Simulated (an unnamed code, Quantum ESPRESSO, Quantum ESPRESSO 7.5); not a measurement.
## Basis and cost in pwcond: vacuum gap of 4.5 Å between two Li(100) faces

How small a basis still gives the transmission? The junction: vacuum gap of 4.5 Å between two Li(100) faces.

Program: Quantum ESPRESSO 7.5. Level of theory: plane-wave DFT, PBE, GBRV ultrasoft pseudopotentials (cross-check by the unnamed code with PAW datasets). Results are calculated unless marked as measured.

**1. The starting structure**

The cell holds 16 atoms: 16 Li. Its edges and angles: a = 3.440 Å, b = 3.440 Å, c = 30.300 Å, α = 90.0°, β = 90.0°, γ = 90.0°. It derives from Li. Regions: left lead, 8 atoms (8 Li); right lead, 8 atoms (8 Li). The structure is stacked along c, and the current runs across the ab planes.

**2. Self-consistent run**

One periodic cell holds a stretch of lead, the junction and more lead; the atoms stay as built.

Contents of scf.in:

```
&control
  prefix = 'scf'
  outdir = './out'
  pseudo_dir = './pseudo'
  calculation = 'scf'
  tprnfor = .true.
/
&system
  ibrav = 0
  nat = 16
  ntyp = 1
  ecutwfc = 40
  ecutrho = 200
  occupations = 'smearing'
  smearing = 'mv'
  degauss = 0.01
/
&electrons
  conv_thr = 1e-07
  mixing_beta = 0.25
  electron_maxstep = 120
  mixing_mode = 'local-TF'
/
ATOMIC_SPECIES
  Li  6.9400  li_pbe_v1.4.uspp.F.UPF
CELL_PARAMETERS angstrom
  3.44000000000000 0.00000000000000 0.00000000000000
  0.00000000000000 3.44000000000000 0.00000000000000
  0.00000000000000 0.00000000000000 30.30000000000000
ATOMIC_POSITIONS crystal
  Li  0.000000000000 0.000000000000 0.000000000000
  Li  0.500000000000 0.500000000000 0.056765676568
  Li  0.000000000000 0.000000000000 0.113531353135
  Li  0.500000000000 0.500000000000 0.170297029703
  Li  0.000000000000 0.000000000000 0.227062706271
  Li  0.500000000000 0.500000000000 0.283828382838
  Li  0.000000000000 0.000000000000 0.340594059406
  Li  0.500000000000 0.500000000000 0.397359735974
  Li  0.000000000000 0.000000000000 0.545874587459
  Li  0.500000000000 0.500000000000 0.602640264026
  Li  0.000000000000 0.000000000000 0.659405940594
  Li  0.500000000000 0.500000000000 0.716171617162
  Li  0.000000000000 0.000000000000 0.772937293729
  Li  0.500000000000 0.500000000000 0.829702970297
  Li  0.000000000000 0.000000000000 0.886468646865
  Li  0.500000000000 0.500000000000 0.943234323432
K_POINTS automatic
  7 7 1 0 0 0
```

The run is started by

```console
$ OMP_NUM_THREADS=1 mpirun -n 4 pw.x -nk 2 -in scf.in > scf.out
```

Output:

```text
Program PWSCF v.7.5 starts
[citation notice left out]

     Parallel version (MPI & OpenMP), running on       4 processor cores
     Number of MPI processes:                 4
     Threads/MPI process:                     1

     MPI processes distributed on     1 nodes
[...]
Current dimensions of program PWSCF are:
     Max number of different atomic species (ntypx) = 10
     Max number of k-points (npk) =  40000
     Max angular momentum in pseudopotentials (lmaxx) =  4
     Message from routine setup:
     using ibrav=0 with symmetry is DISCOURAGED, use correct ibrav instead

     K-points division:     npool     =       2
     R & G space division:  proc/nbgrp/npool/nimage =       2
     Subspace diagonalization in iterative solution of the eigenvalue problem:
     a serial algorithm will be used

     Parallelization info
     --------------------
     sticks:   dense  smooth     PW     G-vecs:    dense   smooth      PW
     Min         336     272     80                57876    41310    6722
     Max         337     273     81                57885    41321    6739
     Sum         673     545    161               115761    82631   13461

     Using Slab Decomposition

     bravais-lattice index     =            0
     lattice parameter (alat)  =       6.5007  a.u.
     unit-cell volume          =    2419.6699 (a.u.)^3
     number of atoms/cell      =           16
     number of atomic types    =            1
     number of electrons       =        48.00
     number of Kohn-Sham states=           29
     kinetic-energy cutoff     =      40.0000  Ry
     charge density cutoff     =     200.0000  Ry
     scf convergence threshold =      1.0E-07
     mixing beta               =       0.2500
     number of iterations used =            8  local-TF  mixing
     Exchange-correlation=  SLA  PW   PBX  PBC
                           (   1   4   3   4   0   0   0)

     celldm(1)=   6.500658  celldm(2)=   0.000000  celldm(3)=   0.000000
     celldm(4)=   0.000000  celldm(5)=   0.000000  celldm(6)=   0.000000

     crystal axes: (cart. coord. in units of alat)
               a(1) = (   1.000000   0.000000   0.000000 )
               a(2) = (   0.000000   1.000000   0.000000 )
               a(3) = (   0.000000   0.000000   8.808140 )

     reciprocal axes: (cart. coord. in units 2 pi/alat)
               b(1) = (  1.000000  0.000000  0.000000 )
               b(2) = (  0.000000  1.000000  0.000000 )
               b(3) = (  0.000000  0.000000  0.113531 )

     PseudoPot. # 1 for Li read from file:
     ./pseudo/li_pbe_v1.4.uspp.F.UPF
     Pseudo is Ultrasoft, Zval =  3.0
     Generated by new atomic code, or converted to UPF format
     Using radial grid of  751 points,  5 beta functions with:
                l(1) =   0
                l(2) =   0
                l(3) =   0
                l(4) =   1
                l(5) =   1
     Q(r) pseudized with 10 coefficients,  rinner =    1.150   1.150   1.150

     atomic species   valence    mass     pseudopotential
     Li                3.00     6.94000     Li( 1.00)

      8 Sym. Ops. (no inversion) found

   Cartesian axes

     site n.     atom                  positions (alat units)
         1        Li     tau(   1) = (   0.0000000   0.0000000   0.0000000  )
         2        Li     tau(   2) = (   0.5000000   0.5000000   0.5000000  )
         3        Li     tau(   3) = (   0.0000000   0.0000000   1.0000000  )
         4        Li     tau(   4) = (   0.5000000   0.5000000   1.5000000  )
         5        Li     tau(   5) = (   0.0000000   0.0000000   2.0000000  )
         6        Li     tau(   6) = (   0.5000000   0.5000000   2.5000000  )
         7        Li     tau(   7) = (   0.0000000   0.0000000   3.0000000  )
         8        Li     tau(   8) = (   0.5000000   0.5000000   3.5000000  )
         9        Li     tau(   9) = (   0.0000000   0.0000000   4.8081395  )
        10        Li     tau(  10) = (   0.5000000   0.5000000   5.3081395  )
        11        Li     tau(  11) = (   0.0000000   0.0000000   5.8081395  )
        12        Li     tau(  12) = (   0.5000000   0.5000000   6.3081395  )
        13        Li     tau(  13) = (   0.0000000   0.0000000   6.8081395  )
        14        Li     tau(  14) = (   0.5000000   0.5000000   7.3081395  )
        15        Li     tau(  15) = (   0.0000000   0.0000000   7.8081395  )
        16        Li     tau(  16) = (   0.5000000   0.5000000   8.3081395  )

     number of k points=    10  Marzari-Vanderbilt smearing, width (Ry)=  0.0100
                       cart. coord. in units 2pi/alat
        k(    1) = (   0.0000000   0.0000000   0.0000000), wk =   0.0408163
        k(    2) = (   0.0000000   0.1428571   0.0000000), wk =   0.1632653
        k(    3) = (   0.0000000   0.2857143   0.0000000), wk =   0.1632653
        k(    4) = (   0.0000000   0.4285714   0.0000000), wk =   0.1632653
        k(    5) = (   0.1428571   0.1428571   0.0000000), wk =   0.1632653
        k(    6) = (   0.1428571   0.2857143   0.0000000), wk =   0.3265306
        k(    7) = (   0.1428571   0.4285714   0.0000000), wk =   0.3265306
        k(    8) = (   0.2857143   0.2857143   0.0000000), wk =   0.1632653
        k(    9) = (   0.2857143   0.4285714   0.0000000), wk =   0.3265306
        k(   10) = (   0.4285714   0.4285714   0.0000000), wk =   0.1632653

     Dense  grid:   115761 G-vectors     FFT dimensions: (  30,  30, 270)

     Smooth grid:    82631 G-vectors     FFT dimensions: (  27,  27, 240)

     Estimated max dynamical RAM per process >     101.58 MB

     Estimated total dynamical RAM >     378.04 MB

     Initial potential from superposition of free atoms

     starting charge      40.7881, renormalised to      48.0000
     Starting wfcs are   80 randomized atomic wfcs

     total cpu time spent up to now is        1.8 secs

     per-process dynamical memory:    66.8 Mb

     Self-consistent Calculation

     iteration #  1     ecut=    40.00 Ry     beta= 0.25
     Davidson diagonalization with overlap
     ethr =  1.00E-02,  avg # of iterations =  1.8

     total cpu time spent up to now is        3.4 secs

     total energy              =    -232.72697970 Ry
     estimated scf accuracy    <       2.95271516 Ry

     iteration #  2     ecut=    40.00 Ry     beta= 0.25
[...]
total energy              =    -231.43163984 Ry
     estimated scf accuracy    <       2.00234758 Ry

     iteration #  3     ecut=    40.00 Ry     beta= 0.25
[...]
total energy              =    -231.45338386 Ry
[...]
iteration #  6     ecut=    40.00 Ry     beta= 0.25
[...]
total energy              =    -231.50414536 Ry
     estimated scf accuracy    <       0.31112647 Ry

     iteration #  7     ecut=    40.00 Ry     beta= 0.25
[...]
total energy              =    -231.50477501 Ry
     estimated scf accuracy    <       0.07497658 Ry

     iteration #  8     ecut=    40.00 Ry     beta= 0.25
[...]
total energy              =    -231.50356694 Ry
     estimated scf accuracy    <       0.04992774 Ry

     iteration #  9     ecut=    40.00 Ry     beta= 0.25
[...]
total energy              =    -231.50329272 Ry
     estimated scf accuracy    <       0.03056816 Ry

     iteration # 10     ecut=    40.00 Ry     beta= 0.25
[...]
total energy              =    -231.50298659 Ry
     estimated scf accuracy    <       0.01806582 Ry

     iteration # 11     ecut=    40.00 Ry     beta= 0.25
[...]
total energy              =    -231.50359284 Ry
     estimated scf accuracy    <       0.00231451 Ry

     iteration # 12     ecut=    40.00 Ry     beta= 0.25
[...]
total energy              =    -231.50405880 Ry
     estimated scf accuracy    <       0.00251534 Ry

     iteration # 13     ecut=    40.00 Ry     beta= 0.25
[...]
total energy              =    -231.50406819 Ry
     estimated scf accuracy    <       0.00216590 Ry

     iteration # 14     ecut=    40.00 Ry     beta= 0.25
[...]
total energy              =    -231.50407643 Ry
     estimated scf accuracy    <       0.00223970 Ry

[...]
iteration # 27     ecut=    40.00 Ry     beta= 0.25
[...]
total energy              =    -231.50398533 Ry
     estimated scf accuracy    <       0.00005221 Ry

     iteration # 28     ecut=    40.00 Ry     beta= 0.25
[...]
total energy              =    -231.50399287 Ry
     estimated scf accuracy    <       0.00004723 Ry

     iteration # 29     ecut=    40.00 Ry     beta= 0.25
[...]
total energy              =    -231.50399597 Ry
     estimated scf accuracy    <       0.00000879 Ry

     iteration # 30     ecut=    40.00 Ry     beta= 0.25
[...]
total energy              =    -231.50399717 Ry
     estimated scf accuracy    <       0.00000363 Ry

     iteration # 31     ecut=    40.00 Ry     beta= 0.25
[...]
total energy              =    -231.50399672 Ry
     estimated scf accuracy    <       0.00000421 Ry

     iteration # 32     ecut=    40.00 Ry     beta= 0.25
[...]
total energy              =    -231.50399692 Ry
     estimated scf accuracy    <       0.00000031 Ry

     iteration # 33     ecut=    40.00 Ry     beta= 0.25
[...]
total energy              =    -231.50399700 Ry
     estimated scf accuracy    <       0.00000024 Ry

     iteration # 34     ecut=    40.00 Ry     beta= 0.25
[...]
End of self-consistent calculation

          k = 0.0000 0.0000 0.0000 ( 10435 PWs)   bands (ev):

   -46.6371 -46.6368 -45.9296 -45.9296 -45.9152 -45.9140 -45.8868 -45.8862
   -45.8858 -45.8818 -45.8813 -45.8711 -45.8671 -45.8671 -45.8482 -45.8481
    -2.9159  -2.8121  -2.6749  -2.4313  -2.1737  -1.7497  -1.4279  -0.7809
    -0.5175   0.4582   0.5494   1.9210   1.9231

          k = 0.0000 0.1429 0.0000 ( 10391 PWs)   bands (ev):

   -46.6368 -46.6365 -45.9291 -45.9290 -45.9141 -45.9132 -45.8859 -45.8856
   -45.8853 -45.8810 -45.8807 -45.8718 -45.8674 -45.8674 -45.8487 -45.8486
    -2.7225  -2.6189  -2.4813  -2.2390  -1.9802  -1.5601  -1.2345  -0.5983
    -0.3246   0.6246   0.7312   2.0463   2.0655

          k = 0.0000 0.2857 0.0000 ( 10337 PWs)   bands (ev):

   -46.6361 -46.6359 -45.9279 -45.9278 -45.9116 -45.9112 -45.8845 -45.8845
   -45.8835 -45.8788 -45.8787 -45.8740 -45.8684 -45.8684 -45.8500 -45.8499
    -2.1382  -2.0358  -1.8980  -1.6609  -1.4013  -0.9968  -0.6665  -0.0755
     0.2154   1.0276   1.1600   1.9926   2.0004

          k = 0.0000 0.4286 0.0000 ( 10327 PWs)   bands (ev):

   -46.6356 -46.6354 -45.9269 -45.9268 -45.9096 -45.9095 -45.8837 -45.8837
   -45.8807 -45.8773 -45.8762 -45.8762 -45.8696 -45.8696 -45.8511 -45.8510
    -1.1521  -1.0534  -0.9191  -0.6973  -0.4477  -0.0934   0.2093   0.2500
     0.3394   0.4578   0.6312   0.6336   0.8361

          k = 0.1429 0.1429 0.0000 ( 10369 PWs)   bands (ev):

   -46.6365 -46.6363 -45.9286 -45.9285 -45.9132 -45.9124 -45.8852 -45.8852
   -45.8848 -45.8803 -45.8800 -45.8724 -45.8677 -45.8677 -45.8491 -45.8490
    -2.5293  -2.4258  -2.2876  -2.0460  -1.7857  -1.3684  -1.0386  -0.4106
    -0.1266   0.8028   0.9239   2.2074   2.2391

          k = 0.1429 0.2857 0.0000 ( 10353 PWs)   bands (ev):

   -46.6359 -46.6356 -45.9275 -45.9274 -45.9110 -45.9106 -45.8842 -45.8842
   -45.8829 -45.8782 -45.8781 -45.8743 -45.8684 -45.8684 -45.8500 -45.8500
    -1.9467  -1.8437  -1.7045  -1.4665  -1.2040  -0.7989  -0.4627   0.1281
     0.4303   1.2462   1.3921   2.1920   2.2243

[...]
the Fermi energy is     0.6323 ev

!    total energy              =    -231.50399701 Ry
     estimated scf accuracy    <       0.00000002 Ry
     smearing contrib. (-TS)   =       0.00067856 Ry
     internal energy E=F+TS    =    -231.50467557 Ry

     The total energy is F=E-TS. E is the sum of the following terms:
     one-electron contribution =    -212.08352081 Ry
     hartree contribution      =      86.20393313 Ry
     xc contribution           =     -53.93470459 Ry
     ewald contribution        =     -51.69038330 Ry

     convergence has been achieved in  34 iterations

     Forces acting on atoms (cartesian axes, Ry/au):

     atom    1 type  1   force =     0.00000000    0.00000000   -0.00079505
     atom    2 type  1   force =     0.00000000    0.00000000    0.00020263
     atom    3 type  1   force =     0.00000000    0.00000000    0.00085154
     atom    4 type  1   force =     0.00000000    0.00000000   -0.00026419
     atom    5 type  1   force =     0.00000000    0.00000000    0.00002441
     atom    6 type  1   force =     0.00000000    0.00000000    0.00006427
     atom    7 type  1   force =     0.00000000    0.00000000   -0.00468369
     atom    8 type  1   force =     0.00000000    0.00000000    0.00839357
     atom    9 type  1   force =     0.00000000    0.00000000   -0.00842340
     atom   10 type  1   force =     0.00000000    0.00000000    0.00470800
     atom   11 type  1   force =     0.00000000    0.00000000   -0.00005991
     atom   12 type  1   force =     0.00000000    0.00000000   -0.00005935
     atom   13 type  1   force =     0.00000000    0.00000000    0.00028933
     atom   14 type  1   force =     0.00000000    0.00000000   -0.00083151
     atom   15 type  1   force =     0.00000000    0.00000000   -0.00023597
     atom   16 type  1   force =     0.00000000    0.00000000    0.00081931

     Total force =     0.013729     Total SCF correction =     0.000173

[...]
=------------------------------------------------------------------------------=
   JOB DONE.
=------------------------------------------------------------------------------=
```

Run time: 57 s. Hardware: 4 MPI ranks of Arm Neoverse V1, shared host; peak memory 0.52 GiB.

This step gave:

* free energy: -3149.7723 eV
* Fermi energy: 0.6323 eV

The program's own clock; routines nest. Time by routine:

```
     routine  wall time (s)  calls
       PWSCF          56.82      1
   electrons          54.65      1
     c_bands          41.66     34
     cegterg          39.02    170
       h_psi          31.04    474
        fftw          26.18  26420
    vloc_psi          22.99    474
    sum_band           8.32     34
      calbec           6.04    664
h_psi:calbec           4.01    474
  add_vuspsi           3.96    474
       s_psi           3.95    474
     mix_rho           2.35     34
    init_run           1.74      1
```

The run needed 34 iterations to bring the estimated error under 1e-07 Ry; the largest force on any atom, held or free, is 0.22 eV/Å.

[end of part 1 of 4]

[Logs are printed without paths, hosts, clocks, repeated set-up lines and the standing remarks that a program may print on its own settings, such as how far it seeks lower states.]

[Hosts, paths, dates, database ids (printed as entryN), source tags and the programs' standing remarks are cut or masked in the printed files.]

[Maps of the electrostatic potential energy from the unnamed code leave out the sawtooth potential of an applied field or a dipole correction, so their vacuum need not be flat; planar profiles and work functions include it.]
